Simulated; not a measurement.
# Screened interactions in ZrS2 (1H sheet), part 2 of 2

How strongly is the local Coulomb interaction screened in ZrS2 (1H sheet)?

Non-magnetic PBE, then constrained RPA, plane waves, PAW.

So far. Step 2 (PBE bands and orbital weights): The gap is indirect, with the least direct gap 0.19 eV higher. Step 3 (Constrained RPA: Zr d, bands c1 to c5, 6×6×1 mesh …): On the Zr d shell, screening brings the on-site interaction from 8.9 eV down to U = 2.56 eV.

## (4) Constrained RPA: Zr d + anion p, bands v6 to c5, 6×6×1 mesh, medium accuracy

Level of this step: constrained RPA on PBE, plane waves, PAW.

Input file input.yaml:

```yaml
crystal:
  lattice:
    - [-3.09592184, 1.78743131, 0.0]
    - [0.0, -3.57486262, 0.0]
    - [0.0, 0.0, 30.26341314]
  atoms:
    - { symbol: Zr, position: [0.0, 0.0, 0.3124002101] }
    - { symbol: S, position: [0.3333333333, 0.6666666667, 0.3643451049] }
    - { symbol: S, position: [0.3333333333, 0.6666666667, 0.2604553153] }
  periodic: [true, true, false]
kpoints:
  mp_grid: { grid: [12, 12, 1] }
hamiltonian:
  xc: pbe
scf:
  occupations: { method: gaussian, width: 0.08 }
  n_extra_bands: 19
  max_iter: 150
  lower_state_search: "off"
output:
  crpa:
    kmesh: [6, 6, 1]
    target_bands: [v6, c5]
    projections: [{ species: Zr, l: d, shell: 4 }, { species: S, l: p, shell: 3 }]
  local_orbitals:
    kmesh: [12, 12, 1]
    orbitals: [{ species: Zr, l: d, shell: 4 }, { species: S, l: p, shell: 3 }]
    window: { bands: [v6, c5] }
    seedname: lo
```

Run with:

```
$ dft run input.yaml --threads 4 --pin off --max-ram 14745MiB --backend cpu --events-out ev --progress --plain --runs-dir out
```

Numbers of over 12 decimals in the logs are rounded to 6 here.

Output:

```text
[...]
Crystal: 3 atoms, lattice volume = 334.940 Å³
Basis set: ecut = 420 eV, 6455 PW (Γ)
Bands: 31, of which v1, the nominal top of the filled ones, is band 12 counted from 1 (11 counted from 0)
Symmetry: 12 space group operations
[...]
k-points: 19 of 144 (time reversal used)
[...]
SCF iter   1: F=—  HF=-5992.074869 eV  |F-HF|=—  |Δ(HF+E_count)|=         —  Δρ=2.13e-3  dr2=1.81e-2  ethr=1.77e-3  ⟨swp⟩=10.3  Hψ=4608  notcnv=0  defer=176
[...]
SCF iter   7: F=-5992.080055 eV  HF=-5992.080055 eV  |F-HF|=3.16e-8  |Δ(HF+E_count)|=   1.08e-7  Δρ=2.08e-6  dr2=5.75e-9  ethr=4.17e-10  ⟨swp⟩=20.5  Hψ=5945  notcnv=0
SCF 1 converged in 7 iterations: F = -5992.080055 eV  dr2 = 5.75e-9
[...]
cRPA screening: q 1/36
cRPA screening: q 2/36
cRPA screening: q 4/36 (q-point 3)
cRPA screening: q 6/36 (q-point 4)
cRPA screening: q 7/36
cRPA screening: q 11/36 (q-point 8)
cRPA screening: q 15/36 (q-point 9)
cRPA screening: q 19/36 (q-point 13)
cRPA screening: q 23/36 (q-point 14)
cRPA screening: q 27/36 (q-point 15)
cRPA screening: q 29/36 (q-point 18)
cRPA screening: q 31/36 (q-point 19)
cRPA screening: q 33/36 (q-point 20)
SCF converged after 7 iterations
Free energy (F): -5992.080055 eV
[...]
Internal energy: -5992.080055 eV  (E = F + TS)
E sigma→0 (E₀):  -5992.080055 eV
Fermi energy:    -6.371178 eV
[...]
--- Band table (eV; the first three rows and the last of 19) ---
  k-point 0: bands = [... 8 lower, -8.4202, -7.4708, -7.4708, -7.1459, -4.4215, -3.1051, -3.1051, -2.9730, ... 15 higher]
  k-point 1: bands = [... 8 lower, -8.3546, -7.7864, -7.5861, -6.9773, -4.5809, -3.1442, -3.0155, -3.0038, ... 15 higher]
  k-point 2: bands = [... 8 lower, -8.2819, -8.1760, -7.8647, -6.9143, -5.0172, -3.0997, -3.0750, -2.9775, ... 15 higher]
  k-point 18: bands = [... 8 lower, -9.3357, -9.1849, -8.2861, -7.4162, -5.2746, -3.8120, -1.7439, -1.7226, ... 15 higher]
  ° read free of the cell's end (the report's vacuum.weakly_bound_levels)
[...]
χ-basis size per q: N_G = 1182..1236
[...]
Each shell's averages of U are screened by what lies outside the whole window alone: parameters of one model of all the shells.
[...]
screened: U = 6.6928 eV, U' = 6.0440 eV, J = 0.3334 eV
      screened, to within: U = 1.8e-2 eV, U' = 1.8e-2 eV, J = 5.0e-4 eV
      bare: V = 11.4825 eV, V' = 10.6392 eV, J = 0.4344 eV
    Site 1, 3P, 3 of 3 p orbitals (Wannier functions 6, 7, 8; wannier90's mr 1, 2, 3):
      screened: U = 7.2225 eV, U' = 6.3144 eV, J = 0.4612 eV
      screened, to within: U = 1.8e-2 eV, U' = 1.8e-2 eV, J = 6.9e-4 eV
      bare: V = 12.2516 eV, V' = 10.9205 eV, J = 0.6775 eV
    Site 2, 3P, 3 of 3 p orbitals (Wannier functions 9, 10, 11; wannier90's mr 1, 2, 3):
      screened: U = 7.2225 eV, U' = 6.3144 eV, J = 0.4612 eV
      screened, to within: U = 1.8e-2 eV, U' = 1.8e-2 eV, J = 6.9e-4 eV
      bare: V = 12.2516 eV, V' = 10.9205 eV, J = 0.6775 eV
[...]
```

It took 8.7 min on 4 threads of Arm Neoverse V1, shared host; peak memory 2.2 GiB.

This step gave:

```
U                                                 : 6.693 eV
U prime (inter-orbital)                           : 6.044 eV
J                                                 : 0.3334 eV
bare V                                            : 11.48 eV
bare J                                            : 0.4344 eV
stated bound on U                                 : 0.01742 eV
U over bare V                                     : 0.5829
electrons in the window                           : 12
head of the constrained inverse dielectric matrix : 0.8580
least eigenvalue of the projection's overlap      : 0.7387
target functions                                  : 11
bands in the sums                                 : 34
r.m.s. miss of the model bands                    : 2.10e-4 eV
width of the target bands                         : 9.485 eV
weight of the projected orbitals in the window    : 0.9340
```

On the Zr d shell, screening brings the on-site interaction from 11.5 eV down to U = 6.69 eV.

Kanamori averages over each shell's functions. Crpa shells, by row:

| site | element | shell | orbitals | U (eV) | U' (eV) | J (eV) | bare V (eV) | bare V' (eV) | bare J (eV) | bound on U (eV) |
| --- | --- | --- | --- | --- | --- | --- | --- | --- | --- | --- |
| 1 | Zr | 4D | 5 | 6.693 | 6.044 | 0.3334 | 11.48 | 10.64 | 0.4344 | 0.01742 |
| 2 | S | 3P | 3 | 7.222 | 6.314 | 0.4612 | 12.25 | 10.92 | 0.6775 | 0.01794 |
| 3 | S | 3P | 3 | 7.222 | 6.314 | 0.4612 | 12.25 | 10.92 | 0.6775 | 0.01794 |

Density-density elements U_iijj, eV. U matrix, by row:

| orbital | Zr1 dz2 | Zr1 dxz | Zr1 dyz | Zr1 dx2-y2 | Zr1 dxy | S2 pz | S2 px | S2 py | S3 pz | S3 px | S3 py |
| --- | --- | --- | --- | --- | --- | --- | --- | --- | --- | --- | --- |
| Zr1 dz2 | 6.73 | 6.242 | 6.242 | 5.915 | 5.915 | 3.402 | 3.387 | 3.525 | 3.402 | 3.387 | 3.525 |
| Zr1 dxz | 6.242 | 6.83 | 6.122 | 5.996 | 5.973 | 3.354 | 3.345 | 3.5 | 3.354 | 3.345 | 3.5 |
| Zr1 dyz | 6.242 | 6.122 | 6.83 | 5.973 | 5.996 | 3.44 | 3.449 | 3.541 | 3.44 | 3.449 | 3.541 |
| Zr1 dx2-y2 | 5.915 | 5.996 | 5.973 | 6.537 | 6.065 | 3.402 | 3.374 | 3.47 | 3.402 | 3.374 | 3.47 |
| Zr1 dxy | 5.915 | 5.973 | 5.996 | 6.065 | 6.537 | 3.335 | 3.304 | 3.392 | 3.335 | 3.304 | 3.392 |
| S2 pz | 3.402 | 3.354 | 3.44 | 3.402 | 3.335 | 7.214 | 6.314 | 6.314 | 3.303 | 3.152 | 3.152 |
| S2 px | 3.387 | 3.345 | 3.449 | 3.374 | 3.304 | 6.314 | 7.227 | 6.314 | 3.152 | 3.044 | 3.029 |
| S2 py | 3.525 | 3.5 | 3.541 | 3.47 | 3.392 | 6.314 | 6.314 | 7.227 | 3.152 | 3.029 | 3.044 |
| S3 pz | 3.402 | 3.354 | 3.44 | 3.402 | 3.335 | 3.303 | 3.152 | 3.152 | 7.214 | 6.314 | 6.314 |
| S3 px | 3.387 | 3.345 | 3.449 | 3.374 | 3.304 | 3.152 | 3.044 | 3.029 | 6.314 | 7.227 | 6.314 |
| S3 py | 3.525 | 3.5 | 3.541 | 3.47 | 3.392 | 3.152 | 3.029 | 3.044 | 6.314 | 6.314 | 7.227 |

Exchange elements U_ijji, eV. J matrix, by row:

| orbital | Zr1 dz2 | Zr1 dxz | Zr1 dyz | Zr1 dx2-y2 | Zr1 dxy | S2 pz | S2 px | S2 py | S3 pz | S3 px | S3 py |
| --- | --- | --- | --- | --- | --- | --- | --- | --- | --- | --- | --- |
| Zr1 dz2 | - | 0.26 | 0.26 | 0.411 | 0.411 | 0.037 | 0.024 | 0.054 | 0.037 | 0.024 | 0.054 |
| Zr1 dxz | 0.26 | - | 0.354 | 0.36 | 0.342 | 0.025 | 0.027 | 0.058 | 0.025 | 0.027 | 0.058 |
| Zr1 dyz | 0.26 | 0.354 | - | 0.342 | 0.36 | 0.047 | 0.056 | 0.059 | 0.047 | 0.056 | 0.059 |
| Zr1 dx2-y2 | 0.411 | 0.36 | 0.342 | - | 0.236 | 0.038 | 0.036 | 0.038 | 0.038 | 0.036 | 0.038 |
| Zr1 dxy | 0.411 | 0.342 | 0.36 | 0.236 | - | 0.041 | 0.026 | 0.034 | 0.041 | 0.026 | 0.034 |
| S2 pz | 0.037 | 0.025 | 0.047 | 0.038 | 0.041 | - | 0.464 | 0.464 | 0.032 | 0.019 | 0.019 |
| S2 px | 0.024 | 0.027 | 0.056 | 0.036 | 0.026 | 0.464 | - | 0.456 | 0.019 | 0.009 | 0.003 |
| S2 py | 0.054 | 0.058 | 0.059 | 0.038 | 0.034 | 0.464 | 0.456 | - | 0.019 | 0.003 | 0.009 |
| S3 pz | 0.037 | 0.025 | 0.047 | 0.038 | 0.041 | 0.032 | 0.019 | 0.019 | - | 0.464 | 0.464 |
| S3 px | 0.024 | 0.027 | 0.056 | 0.036 | 0.026 | 0.019 | 0.009 | 0.003 | 0.464 | - | 0.456 |
| S3 py | 0.054 | 0.058 | 0.059 | 0.038 | 0.034 | 0.019 | 0.003 | 0.009 | 0.464 | 0.456 | - |

Projected local orbitals of the target window. The electronic bands at the labelled points (eV, zero at the Fermi level; v1 is the highest filled band, c1 the lowest empty one):

| point | v4 | v3 | v2 | v1 | c1 | c2 | c3 | c4 |
| --- | --- | --- | --- | --- | --- | --- | --- | --- |
| Γ | -2.05 | -1.10 | -1.10 | -0.77 | 1.95 | 3.27 | 3.27 | 3.40 |
| halfway | -2.42 | -1.81 | -1.56 | -0.63 | 0.85 | 3.24 | 3.53 | 3.60 |
| M | -2.97 | -2.33 | -1.12 | -0.84 | 0.56 | 3.52 | 3.83 | 4.37 |
| halfway | -2.94 | -2.13 | -1.88 | -0.89 | 0.76 | 3.15 | 4.16 | 4.64 |
| K | -2.96 | -2.81 | -1.91 | -1.04 | 1.10 | 2.56 | 4.63 | 4.65 |
| halfway | -2.65 | -2.07 | -1.65 | -0.53 | 0.69 | 3.19 | 3.58 | 3.64 |
| Γ | -2.05 | -1.10 | -1.10 | -0.77 | 1.95 | 3.27 | 3.27 | 3.40 |

The same for Kohn-Sham, solved directly:

| point | v4 | v3 | v2 | v1 | c1 | c2 | c3 | c4 |
| --- | --- | --- | --- | --- | --- | --- | --- | --- |
| Γ | -2.05 | -1.10 | -1.10 | -0.77 | 1.95 | 3.27 | 3.27 | 3.40 |
| M | -2.97 | -2.33 | -1.12 | -0.84 | 0.56 | 3.52 | 3.83 | 4.37 |
| K | -2.96 | -2.81 | -1.91 | -1.04 | 1.10 | 2.56 | 4.63 | 4.65 |
| Γ | -2.05 | -1.10 | -1.10 | -0.77 | 1.95 | 3.27 | 3.27 | 3.40 |

Onsite levels, by row:

| orbital | level less Fermi level (eV) |
| --- | --- |
| Zr1 dz2 | 1.411 |
| Zr1 dxz | 2.238 |
| Zr1 dyz | 2.238 |
| Zr1 dx2-y2 | 1.355 |
| Zr1 dxy | 1.355 |
| S2 pz | -1.027 |
| S2 px | -1.06 |
| S2 py | -1.06 |
| S3 pz | -1.027 |
| S3 px | -1.06 |
| S3 py | -1.06 |

Largest distinct elements between sites. Hoppings, by row:

| from | to | cell | distance (Å) | t (eV) |
| --- | --- | --- | --- | --- |
| Zr1 dxz | S2 px | -1 -1 0 | 2.594 | 1.489 |
| S3 py | Zr1 dxy | 1 1 0 | 2.594 | -0.9776 |
| S2 py | Zr1 dyz | 0 0 0 | 2.594 | 0.9692 |
| S2 py | Zr1 dxz | 0 1 0 | 2.594 | -0.8999 |
| S2 pz | S3 pz | 0 0 0 | 3.144 | 0.8791 |
| Zr1 dx2-y2 | S2 px | 0 -1 0 | 2.594 | 0.8759 |
| Zr1 dxz | S3 pz | -1 -1 0 | 2.594 | 0.7646 |
| S2 pz | Zr1 dx2-y2 | 1 1 0 | 2.594 | 0.6949 |
| S3 pz | Zr1 dz2 | 0 0 0 | 2.594 | 0.6931 |
| S2 py | Zr1 dxy | 0 0 0 | 2.594 | -0.6727 |
| S3 pz | Zr1 dyz | 0 1 0 | 2.594 | 0.6621 |
| Zr1 dxy | S2 pz | 0 -1 0 | 2.594 | -0.6018 |

## (5) The windows together

Times are wall times on 4 threads of Arm Neoverse V1, shared host, good to a factor of about two.

| target | bands | functions | width (eV) | bare V (eV) | U (eV) | U′ (eV) | J (eV) | U/V | time |
| --- | --- | --- | --- | --- | --- | --- | --- | --- | --- |
| Zr d | c1–c5 | 5 | 4.66 | 8.91 | 2.56 | 2.15 | 0.20 | 0.29 | 3 min |
| Zr d + anion p | v6–c5 | 11 | 9.48 | 11.48 | 6.69 | 6.04 | 0.33 | 0.58 | 8.7 min |

## (6) Summary of results

```yaml
zr_d: U 2.56 eV, U′ 2.15 eV, J 0.20 eV, bare V 8.9 eV
zr_d_anion_p: U 6.69 eV, U′ 6.04 eV, J 0.33 eV, bare V 11.5 eV
method: constrained RPA on non-magnetic PBE, 6×6×1 mesh, static; search for lower states off
```

**Reading.** For Zr d, screening cuts the on-site interaction from 8.91 eV to 2.56 eV. U − 2J differs from U′ by +0.01 eV, so the Kanamori relation holds well. U is 0.55 times the width of the target bands. With the window Zr d + anion p U becomes 6.69 eV and the bare V 11.48 eV, so U/V goes from 0.29 to 0.58. The window Zr d is empty, so it holds no transition to leave out and its U is the fully screened RPA value. The parent state is non-magnetic and the interaction static (zero frequency); U depends on the window and the orbitals, so it belongs to this model alone. A window that holds the anion p bands defines a model with explicit ligands; its U belongs to that model and is not the U of DFT+U.

[Paths, hosts, dates, memory and timing lines, banners, echoed tables and standing remarks are left out of the program output.]

[Logs are printed without paths, hosts, clocks, repeated set-up lines and the standing remarks that a program may print on its own settings, such as how far it seeks lower states.]

[Runs of the session that timed out or met a known fault of the program may be left out.]

[Hosts, paths, dates, database ids (printed as entryN), source tags and the programs' standing remarks are cut or masked in the printed files.]
